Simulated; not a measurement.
# Metal on semiconductor: SiC/GaN/TiC, part 2 of 4

Aim: where the metal's Fermi level sits in the semiconductor's gap in SiC/GaN/TiC, and what the stack passes. The semiconductor is SiC zinc blende(111), undoped, with its far face capped by hydrogen, and the metal is TiC rock salt(111), with GaN wurtzite(0001) between them (whole bilayers). After relaxation the nearest pair at the metal is Ti–Ga at 2.92 Å, at a slant. The common net has a side of 3.097 Å, which strains the semiconductor by +0.0 %, the layer between by -3.8 % and the metal by +1.1 %, against typed lattice constants near PBE's. The first steps treat the bulk crystals alone.

PBE DFT, plane waves, PAW files (the session's first sound run).

So far. Step 2 (The strained electrode, electrode SiC zinc blende(111)): Little changed from the start: no atom moved by 0.005 Å and no cell edge by 0.1 %.

## Step 4: Relaxation

System of this step: SiC/GaN/TiC. The cell holds 20 atoms: 5 C, 3 Si, 4 N, 4 Ga, 3 Ti and 1 H. Its edges and angles: a = 3.097 Å, b = 3.097 Å, c = 39.496 Å, α = 90.0°, β = 90.0°, γ = 120.0°. Vacuum lies along c.

The bonds at the contact set its dipole, and with it the barrier heights, so the interface is relaxed first in a short slab. The dipole correction removes the field between the unlike outer faces.

Contents of input.yaml:

```yaml
crystal:
  lattice:
    - [3.097, 0.0, 0.0]
    - [-1.5485, 2.6820806755, 0.0]
    - [0.0, 0.0, 39.4964011777]
  atoms:
    - { symbol: C, position: [0.0, 0.0, 0.2025500998] }
    - { symbol: Si, position: [0.33333333, 0.66666667, 0.2185570466] }
    - { symbol: C, position: [0.33333333, 0.66666667, 0.2665778869] }
    - { symbol: Si, position: [0.66666667, 0.33333333, 0.2825848337] }
    - { symbol: C, position: [0.66666667, 0.33333333, 0.330605674] }
    - { symbol: Si, position: [0.0, 0.0, 0.3466126208] }
    - { symbol: "N", position: [0.0, 0.0, 0.3939587066] }
    - { symbol: Ga, position: [0.33333333, 0.66666667, 0.4107134966] }
    - { symbol: "N", position: [0.33333333, 0.66666667, 0.4620676088] }
    - { symbol: Ga, position: [0.0, 0.0, 0.4788223987] }
    - { symbol: "N", position: [0.0, 0.0, 0.5301765109] }
    - { symbol: Ga, position: [0.33333333, 0.66666667, 0.5469313008] }
    - { symbol: "N", position: [0.33333333, 0.66666667, 0.598285413] }
    - { symbol: Ga, position: [0.0, 0.0, 0.6150402029] }
    - { symbol: Ti, position: [0.33333333, 0.66666667, 0.671879351] }
    - { symbol: C, position: [0.66666667, 0.33333333, 0.7032719883] }
    - { symbol: Ti, position: [0.0, 0.0, 0.7346646256] }
    - { symbol: C, position: [0.33333333, 0.66666667, 0.7660572629] }
    - { symbol: Ti, position: [0.66666667, 0.33333333, 0.7974499002] }
    - { symbol: H, position: [0.0, 0.0, 0.1746994611] }
kpoints:
  mp_grid: { grid: [8, 8, 1] }
scf:
  occupations: { method: fermi_dirac, width: 0.1 }
  max_iter: 150
hamiltonian:
  xc: pbe
efield:
  axis: 3
  dipole_correction: true
relax:
  f_tol: 0.04
  max_steps: 60
output:
  forces: true
```

On the command line:

```sh
> dft run input.yaml --threads 4 --pin off --max-ram 12288MiB --backend cpu --events-out ev --progress --plain --runs-dir out
```

Numbers of over 12 decimals in the logs are rounded to 6 here.

What it wrote:

```text
[...]
Crystal: 20 atoms, lattice volume = 328.073 Å³
Basis set: ecut = 420 eV, 6395 PW (Γ), exchange–correlation on 48×48×540 points (8 copies of the dense FFT grid, shifted against one another)
Bands: 91, of which v1, the nominal top of the filled ones, is band 71 counted from 1 (70 counted from 0)
Symmetry: 6 space group operations
[...]
k-points: 10 of 64 (time reversal used)
[...]
SCF iter   1: F=—  HF=-27352.369230 eV  |F-HF|=—  |Δ(HF+E_count)|=         —  Δρ=1.19e-2  dr2=1.52e1  ethr=1.77e-3  p=-0.043 e·Å  D=-2.36e-2 V/Å  ΔV_dip=0.93 eV  dr2_dipole=1.08e1  V_vac-E_F(+/−)=4.28/3.35 eV  ⟨swp⟩=7.7  Hψ=4412  notcnv=0  defer=8
efield: sawtooth ramp at fractional position 0.9361 (placed from the atoms, in the widest stretch of the axis that holds none; the zero of the levels goes with the place), width 0.1000; the density the first Hamiltonian is built on has a dipole p = -0.043 e·Å; the dipole correction subtracts the counter field D = -2.36e-2 V/Å, which shifts the + side's vacuum level by +0.93 eV against the − side's; the planar-averaged density in the ramp window peaks in size at 8.5e-5 e/Å³
[...]
SCF iter   2: F=—  HF=-27948.441027 eV  |F-HF|=—  |Δ(HF+E_count)|=    5.96e2  Δρ=7.54e-1  dr2=1.15e5  ethr=1.77e-3  p=-1.398 e·Å  D=-7.71e-1 V/Å  ΔV_dip=30.46 eV  dr2_dipole=1.36e5  V_vac-E_F(+/−)=20.18/-10.27 eV  ⟨swp⟩=35.3  Hψ=22245  notcnv=0  defer=64  recentre
[...]
SCF iter  17: F=-27351.919507 eV  HF=-27351.919532 eV  |F-HF|=2.54e-5  |Δ(HF+E_count)|=   2.36e-5  Δρ=4.59e-5  dr2=2.52e-5  ethr=2.84e-8  p=-0.109 e·Å  D=-6.00e-2 V/Å  ΔV_dip=2.37 eV  dr2_dipole=6.38e-6  V_vac-E_F(+/−)=4.50/2.12 eV  ⟨swp⟩=4.2  Hψ=3969  notcnv=0
WARN: efield: at this solve's end the planar-averaged density reaches 7.33e-5 e/Å³ inside the ramp window [0.9108, 0.0614] (bound 1e-5 e/Å³), and -1.59e-5 e/Å³ on another of its planes; the window's nearer edge stands 4.48 Å from this solve's nearest atom along the axis. Its work functions, free energy, forces, stress, dipole, levels and responses can be off, and this figure does not tell by how much. A short vacuum, a low `basis.ecutwfc` or `basis.ecutrho_ratio` and negative occupations (`scf.occupations.method`) can put density there. See the manual's quickstart, § The vacuum guard
SCF 1 converged in 17 iterations: F = -27351.919507 eV  dr2 = 2.52e-5
[...]
relax step   1: F+E_penalty+E_count = -27351.91950703 eV  Δ(F+E_penalty+E_count) = +0.000e0 eV  max|allowed force component| = 2.014e0 eV/Å  Δτ_max = 0.0000 Å  (17 SCF iters, dr2 threshold 4.00e-5 eV, accepted)
[...]
SCF iter   1: F=—  HF=-27352.686160 eV  |F-HF|=—  |Δ(HF+E_count)|=         —  Δρ=1.20e-2  dr2=3.51e0  ethr=2.48e-3  p=-0.109 e·Å  D=-6.00e-2 V/Å  ΔV_dip=2.37 eV  dr2_dipole=9.25e-1  V_vac-E_F(+/−)=4.51/2.14 eV  ⟨swp⟩=1.0  Hψ=3744  notcnv=0  defer=18
efield: sawtooth ramp at fractional position 0.9361 (handed on by an earlier solve), width 0.1000; the density the first Hamiltonian is built on has a dipole p = -0.109 e·Å; the dipole correction subtracts the counter field D = -6.00e-2 V/Å, which shifts the + side's vacuum level by +2.37 eV against the − side's; the planar-averaged density in the ramp window peaks in size at 4.8e-5 e/Å³
[...]
SCF iter   2: F=—  HF=-27352.648117 eV  |F-HF|=—  |Δ(HF+E_count)|=   3.80e-2  Δρ=8.20e-3  dr2=5.15e-1  ethr=2.48e-3  p=-0.157 e·Å  D=-8.67e-2 V/Å  ΔV_dip=3.43 eV  dr2_dipole=9.47e-2  V_vac-E_F(+/−)=4.31/0.88 eV  ⟨swp⟩=6.7  Hψ=2141  notcnv=0  defer=25
[...]
SCF iter   8: F=-27352.544678 eV  HF=-27352.544684 eV  |F-HF|=5.74e-6  |Δ(HF+E_count)|=   4.85e-5  Δρ=6.34e-5  dr2=3.45e-5  ethr=7.09e-8  p=-0.117 e·Å  D=-6.44e-2 V/Å  ΔV_dip=2.54 eV  dr2_dipole=2.53e-8  V_vac-E_F(+/−)=4.48/1.94 eV  ⟨swp⟩=3.0  Hψ=3346  notcnv=0
[...]
SCF 2 converged in 8 iterations: F = -27352.544678 eV  dr2 = 3.45e-5
relax step   2: F+E_penalty+E_count = -27352.54467834 eV  Δ(F+E_penalty+E_count) = -6.252e-1 eV  max|allowed force component| = 1.216e0 eV/Å  Δτ_max = 0.1902 Å  (8 SCF iters, dr2 threshold 1.00e-4 eV, accepted)
[...]
SCF iter   7: F=-27352.737707 eV  HF=-27352.737713 eV  |F-HF|=6.14e-6  |Δ(HF+E_count)|=   4.12e-5  Δρ=5.75e-5  dr2=1.87e-5  ethr=3.81e-8  p=-0.118 e·Å  D=-6.51e-2 V/Å  ΔV_dip=2.57 eV  dr2_dipole=3.98e-6  V_vac-E_F(+/−)=4.44/1.87 eV  ⟨swp⟩=4.1  Hψ=2560  notcnv=0
[...]
SCF 3 converged in 7 iterations: F = -27352.737707 eV  dr2 = 1.87e-5
relax step   3: F+E_penalty+E_count = -27352.73770732 eV  Δ(F+E_penalty+E_count) = -1.930e-1 eV  max|allowed force component| = 8.494e-1 eV/Å  Δτ_max = 0.1368 Å  (7 SCF iters, dr2 threshold 9.25e-5 eV, accepted)
[...]
relax step   4: F+E_penalty+E_count = -27352.76686545 eV  Δ(F+E_penalty+E_count) = -2.916e-2 eV  max|allowed force component| = 3.461e-1 eV/Å  Δτ_max = 0.0634 Å  (6 SCF iters, dr2 threshold 1.00e-4 eV, accepted)
[...]
relax step   5: F+E_penalty+E_count = -27352.77038351 eV  Δ(F+E_penalty+E_count) = -3.518e-3 eV  max|allowed force component| = 5.198e-2 eV/Å  Δτ_max = 0.0202 Å  (6 SCF iters, dr2 threshold 1.99e-5 eV, accepted)
SCF iter   1: F=—  HF=-27352.771177 eV  |F-HF|=—  |Δ(HF+E_count)|=         —  Δρ=5.35e-4  dr2=7.37e-3  ethr=7.55e-5  p=-0.117 e·Å  D=-6.43e-2 V/Å  ΔV_dip=2.54 eV  dr2_dipole=2.31e-3  V_vac-E_F(+/−)=4.45/1.91 eV  ⟨swp⟩=3.6  Hψ=1295  notcnv=0  defer=44
[...]
SCF iter   7: F=-27352.770759 eV  HF=-27352.770759 eV  |F-HF|=2.93e-8  |Δ(HF+E_count)|=   1.36e-7  Δρ=2.95e-6  dr2=7.19e-8  ethr=7.09e-11  p=-0.116 e·Å  D=-6.40e-2 V/Å  ΔV_dip=2.53 eV  dr2_dipole=6.53e-9  V_vac-E_F(+/−)=4.45/1.92 eV  ⟨swp⟩=5.0  Hψ=2883  notcnv=0
[...]
SCF 6 converged in 7 iterations: F = -27352.770759 eV  dr2 = 7.19e-8
relax step   6: F+E_penalty+E_count = -27352.77075938 eV  Δ(F+E_penalty+E_count) = -3.759e-4 eV  max|allowed force component| = 1.450e-2 eV/Å  Δτ_max = 0.0063 Å  (7 SCF iters, accepted)
NSCF: frozen V_eff on 10 k-points
the band table was solved once a step of the walk had ended and its energy, with any forces and stress, was formed, with the checks that follow a solve (5402 applications of the Hamiltonian). They found nothing against the state; the energy, forces and stress were not computed again (output.eigenvalues in the input reference)
SCF converged after 7 iterations
Free energy (F): -27352.770759 eV
[...]
Internal energy: -27352.640780 eV  (E = F + TS)
E sigma→0 (E₀):  -27352.705770 eV
Entropy (-TS):   -0.129979 eV (-6.499 meV/atom)
Fermi energy:    7.041467 eV
Dipole field:    D = -0.064035 V/Å  (p = -0.116099 e·Å, saw-weighted, corrected)
Work function:   Φ+ = 4.4517 eV   Φ− = 1.9239 eV
Levels:          The Fermi level and band energies are counted from a zero that moves with the ramp; work functions are not
Vacuum region:   at the solve's end the planar-averaged density reaches 6.08e-5 e/Å³ inside the ramp window [0.9108, 0.0614] (bound 1e-5 e/Å³), and -1.31e-5 e/Å³ on another of its planes
[...]
--- Forces (eV/Å), atoms counted from 1 ---
  atom   1  C      0.00000000    -0.00000000    -0.00126509
  atom   2  Si     0.00000000     0.00000000     0.00348871
  atom   3  C      0.00000000    -0.00000000    -0.00813938
  atom   4  Si     0.00000000     0.00000000     0.01416706
  atom   5  C      0.00000000    -0.00000000    -0.00652913
  atom   6  Si     0.00000000     0.00000000    -0.00184812
  atom   7  N     -0.00000000    -0.00000000     0.00718451
  atom   8  Ga     0.00000000     0.00000000    -0.00886623
  atom   9  N      0.00000000     0.00000000     0.00474812
  atom  10  Ga    -0.00000000    -0.00000000    -0.00118092
  atom  11  N      0.00000000    -0.00000000    -0.00330339
  atom  12  Ga     0.00000000     0.00000000     0.01000172
  atom  13  N     -0.00000000     0.00000000    -0.01449900
  atom  14  Ga    -0.00000000    -0.00000000     0.00798983
  atom  15  Ti     0.00000000    -0.00000000    -0.00102224
  atom  16  C      0.00000000     0.00000000    -0.00056729
  atom  17  Ti    -0.00000000     0.00000000    -0.00252865
  atom  18  C      0.00000000    -0.00000000    -0.00280216
  atom  19  Ti     0.00000000     0.00000000     0.00372500
  atom  20  H      0.00000000     0.00000000     0.00128668
  max |Σ_I F_I| component: 4.00e-5 eV/Å
--- Band table (eV; the first three rows and the last of 10) ---
  k-point 0: bands = [... 67 lower, 5.8454, 5.8454, 6.5679, 7.5002, 7.5002, 7.5717, 7.7148, 8.2461, ... 16 higher]
  k-point 1: bands = [... 67 lower, 5.6482, 5.9460, 6.6531, 7.1637, 7.6911, 7.6975, 8.1064, 8.2576, ... 16 higher]
  k-point 2: bands = [... 67 lower, 5.2131, 5.8264, 6.2918, 6.7972, 7.8918, 8.1502, 8.2344, 8.4661, ... 16 higher]
  k-point 9: bands = [... 67 lower, 4.3586, 5.6159, 6.7664, 7.1443, 7.6103, 8.5652, 8.5859, 8.7285, ... 16 higher]
--- Relaxed structure (6 steps of the walk, 6 accepted, 0 SCFs on fresh bases) ---
  F+E_penalty+E_count = -27352.77075938 eV   max|allowed force component| = 1.450e-2 eV/Å
  atoms:
    - { symbol: C, position: [4.088210944549463e-17, -4.108142517000066e-17, 0.204581] }
    - { symbol: Si, position: [0.333333, 0.666667, 0.219618] }
    - { symbol: C, position: [0.333333, 0.666667, 0.267691] }
    - { symbol: Si, position: [0.666667, 0.333333, 0.283342] }
    - { symbol: C, position: [0.666667, 0.333333, 0.331779] }
    - { symbol: Si, position: [3.723040822363303e-17, -4.212476837624684e-17, 0.346730] }
    - { symbol: N, position: [3.348577935078032e-17, -4.3194662339919055e-17, 0.392112] }
    - { symbol: Ga, position: [0.333333, 0.666667, 0.411668] }
    - { symbol: N, position: [0.333333, 0.666667, 0.459981] }
    - { symbol: Ga, position: [3.808862503470603e-17, -4.187956357308313e-17, 0.479389] }
    - { symbol: N, position: [3.247073353617463e-17, -4.348467542980639e-17, 0.527798] }
    - { symbol: Ga, position: [0.333333, 0.666667, 0.547162] }
    - { symbol: N, position: [0.333333, 0.666667, 0.595600] }
    - { symbol: Ga, position: [3.932115000398871e-17, -4.1527413581859503e-17, 0.616253] }
    - { symbol: Ti, position: [0.333333, 0.666667, 0.674750] }
    - { symbol: C, position: [0.666667, 0.333333, 0.701746] }
    - { symbol: Ti, position: [3.557079332438544e-17, -4.259894406174615e-17, 0.733911] }
    - { symbol: C, position: [0.333333, 0.666667, 0.767707] }
    - { symbol: Ti, position: [0.666667, 0.333333, 0.793111] }
    - { symbol: H, position: [4.0589422320963916e-17, -4.1165050062723726e-17, 0.176577] }
```

The job ended after 78 s (4 threads of Arm Neoverse V1, shared host; peak memory 1.1 GiB; 5.1 min of CPU time).

This run has no spin polarisation although its electron count is odd.

Step by step:

```
step  energy less that of the first step (eV)  largest force component (eV/Å)
   1                                   0.0000                          2.0140
   2                                  -0.6252                          1.2163
   3                                  -0.8182                          0.8494
   4                                  -0.8474                          0.3461
   5                                  -0.8509                          0.0520
   6                                  -0.8513                          0.0145
```

Forces are held to the 6 operations that the run works with; a distortion that breaks them can't arise in this run.

The atoms that moved most (Å):

| atom | dx | dy | dz | length |
| --- | --- | --- | --- | --- |
| Ti19 | 0.000 | 0.000 | -0.171 | 0.171 |
| Ti15 | 0.000 | 0.000 | 0.113 | 0.113 |
| N13 | 0.000 | 0.000 | -0.106 | 0.106 |
| N11 | 0.000 | 0.000 | -0.094 | 0.094 |
| N9 | 0.000 | 0.000 | -0.082 | 0.082 |
| C1 | 0.000 | 0.000 | 0.080 | 0.080 |
| H20 | 0.000 | 0.000 | 0.074 | 0.074 |
| N7 | 0.000 | 0.000 | -0.073 | 0.073 |

Numbers from this step:

```
free energy  : -27352.7708 eV
Fermi energy : 7.041 eV
```

The largest force component on a free atom ends at 0.015 eV/Å. At one or more of this run's solves the program warned of density in the dipole ramp over its bound, where dipole, forces and levels can be off.

(Part 2 of 4 ends here.)

[Logs are printed without paths, hosts, clocks, repeated set-up lines and the standing remarks that a program may print on its own settings, such as how far it seeks lower states.]

[Hosts, paths, dates, database ids (printed as entryN), source tags and the programs' standing remarks are cut or masked in the printed files.]
